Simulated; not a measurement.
# Linear and quadratic Stark coefficients of the band gap in a hypothetical Al₂SSe monolayer

I want to know how far a gate can move the gap of a hypothetical Al₂SSe monolayer. The layer is polar, so reversing a field along its normal need not give the same gap. I fit a two-term law to the computed gaps at four fields, then test it on a fifth that I keep out of the fit.

## What the field does to the two edges

A field F along z adds eFz to an electron's energy. Charge induced in the layer weakens the field inside, and I put that into one factor, ε_eff. This treats the inner field as uniform, which is crude for a sheet a few atoms thick, but it gives the coefficients a plain meaning.

To first order each band edge moves with the centre of its own state, z_c for the conduction edge and z_v for the valence edge:

ΔE_g⁽¹⁾ = eF(z_c − z_v)/ε_eff = aF

To second order the field mixes each edge state n with other states m of the same in-plane wavevector:

ΔE_n⁽²⁾ = (eF/ε_eff)² Σ_m |⟨m|z|n⟩|²/(E_n − E_m)

The conduction shift less the valence shift is bF². I stop there and assume that the same two states remain the band edges throughout:

E_g = E₀ + aF + bF²

Dividing the shift by F leaves a straight line:

Y = (E_g − E₀)/F = a + bF

With F in V/Å, a is in e Å, so its size is directly a length: the electron–hole separation divided by ε_eff. A mirror plane or inversion centre relating the two faces would make a zero.

## The fit

The gaps come from plane-wave DFT with PBE-D3(BJ), run. F is the field in the vacuum outside, and the atoms are held at their zero-field places.

| quantity | symbol | value | unit | origin |
| --- | --- | --- | --- | --- |
| gap without field | E_0 | 2.0619 | eV | computed [1] |
| withheld field, as in the vacuum outside | F^* | 0.25 | V/Å | setting of the series |
| distance between the outermost atomic planes | t | 4.818 | Å | computed [1] |

[1] Computed: unnamed code, plane-wave DFT, PBE-D3(BJ), built-in PAW.

Fitted rows; u = F less its mean, w = Y less its mean; the sums of the last two columns are S_xx and S_xy (computed: unnamed code, plane-wave DFT, PBE-D3(BJ), built-in PAW):

| E_g (eV) | F (V/Å) | Y (e Å) | u | w | u² | u·w |
| --- | --- | --- | --- | --- | --- | --- |
| 2.0497 | −0.25 | 0.049 | −0.225 | 0.0072 | 0.050625 | −0.0016200 |
| 2.0606 | −0.03 | 0.043 | −0.005 | 0.0012 | 0.000025 | −0.0000060 |
| 2.0631 | 0.03 | 0.040 | 0.055 | −0.0018 | 0.003025 | −0.0000990 |
| 2.0672 | 0.15 | 0.035 | 0.175 | −0.0068 | 0.030625 | −0.0011900 |
| sum | −0.10 | 0.167 |  |  | 0.084300 | −0.0029150 |
| mean | −0.025 | 0.0418 |  |  |  |  |

The slope is

b = S_xy/S_xx = (−0.0029150 eV)/(0.084300 V²/Å²) = −0.0346 e Å²/V

and the intercept is

a = Ȳ − bF̄ = 0.0418 − (−0.0346) × (−0.025) = 0.0409 e Å

For small fields, with 1 V/nm = 0.1 V/Å, the tuning rate is

dE_g/dF = 0.0409 × 0.1 × 10³ = 4.09 meV per V/nm

## What the coefficients say of the edge states

As a share of the distance between the outermost atomic planes, the effective separation is

|a|/t = 0.0409/4.818 = 0.0085

Strong screening alone cannot explain so small a share. If the two states sat on opposite outer planes, ε_eff would have to be about 120, whereas the electronic permittivity of a layered semiconducting chalcogenide across its layers is roughly ten or less. Even ten would put the centres only about 0.4 Å apart. Within this model, electron and hole are therefore centred close together, with the conduction state slightly further along +z. Turning the monolayer over reverses the sign of a and leaves b unchanged.

The negative b says which mixing wins. Higher conduction states push the conduction edge down and deeper valence states push the valence edge up. Together these outweigh the repulsion between valence and conduction states, which would widen the gap.

## How well the line is fixed

Residuals of the line, Y less (intercept + slope × F) (arithmetic):

| F | Y | line | residual |
| --- | --- | --- | --- |
| −0.25 | 0.049 | 0.0495 | −0.0005 |
| −0.03 | 0.043 | 0.0419 | 0.0011 |
| 0.03 | 0.040 | 0.0399 | 0.0001 |
| 0.15 | 0.035 | 0.0357 | −0.0007 |

I square the four residuals, add them, divide by n − 2 = 2 and take the root:

s = 9.9×10⁻⁴ e Å

This scatter is no evidence for a missing term. A difference of two gaps printed to 0.0001 eV can be wrong by that amount, which at 0.03 V/Å moves Y by about 0.003 e Å. At the larger fields, the rounding of the gaps and of Y together also covers the residuals.

## The withheld field

With both terms,

E* = 2.0619 + 0.25 × [0.0409 + (−0.0346) × 0.25] = 2.070 eV

With the linear term alone,

E*_lin = 2.0619 + 0.0409 × 0.25 = 2.072 eV

The withheld field lies beyond the fitted range, so the slope's error counts for more there. The standard error of Y combines the scatter of a new point, the error of the mean and that of the slope:

σ_pred = s√[1 + 1/n + (F* − F̄)²/S_xx]

σ_pred = 9.9×10⁻⁴ × √(1 + 1/4 + 0.2750²/0.084300) = 0.0015 e Å

Multiplied by F*, this is about 0.0004 eV in the gap. It is only a guide, because rounding errors in Y grow as 1/F and all rows share the same E₀.

| quantity | estimate | reference | unit | estimate less reference |
| --- | --- | --- | --- | --- |
| gap at 0.25 V/Å, two terms | 2.070 | 2.070 (a) | eV | 0 |
| the same, linear term alone | 2.072 | 2.070 (a) | eV | +0.0020 |

(a) Full calculation of the withheld field, by the program, plane-wave DFT, PBE-D3(BJ), built-in PAW.

The two-term law agrees with the full calculation within rounding. The real test is the shift of about 8 meV, since E₀ supplies the rest of the gap. The linear law is 2 meV too high, which is the size of the quadratic term it omits. The full results show the same thing without a fit: the gap falls by about 12 meV at −0.25 V/Å and rises by about 8 meV at +0.25 V/Å.

The agreement supports stopping at F² over this range. It does not test the frozen atoms or the functional, as the withheld gap comes from the same series.

## Using the number

For a sheet between gates, I would take F as the displacement field divided by ε₀: the field in the gate dielectric times its relative permittivity, if the monolayer holds no free charge. A field of 1 V/nm then moves the gap by about 4 meV, well below the room-temperature thermal energy of roughly 25 meV. This gate is a weak tuning knob.

For a transistor channel whose gap should stay put, that is welcome, and a coefficient wrong by a factor of two would still do no harm within the fields treated here. A field sensor that relies on this coefficient could not bear that error. Under a steady field the atoms also move, and in a polar sheet this can change the gap linearly in F. My conjecture is that, with a so small, this part could rival the electronic one, so I would relax the atoms in the field before designing such a device. I would also use only the shift from this work, because PBE makes the gap itself too small.

Wall times in the study that this comes from, which may hold more runs than are used here (PBE-D3(BJ), Al2SeS, 4 atoms, cutoff 420 eV), all on 4 threads of Intel Xeon Platinum 8375C at 2.90GHz (Ice Lake), shared host:

| run | k-mesh | runs | wall time |
| --- | --- | --- | --- |
| SCF, bands and DOS | 18×18×1 | 2 | 20 s each |
| SCF and bands | 18×18×1 | 4 | 6.3 to 7 s each |
| relaxation of atoms | 12×12×1 | 2 | 5 to 5.5 s each |
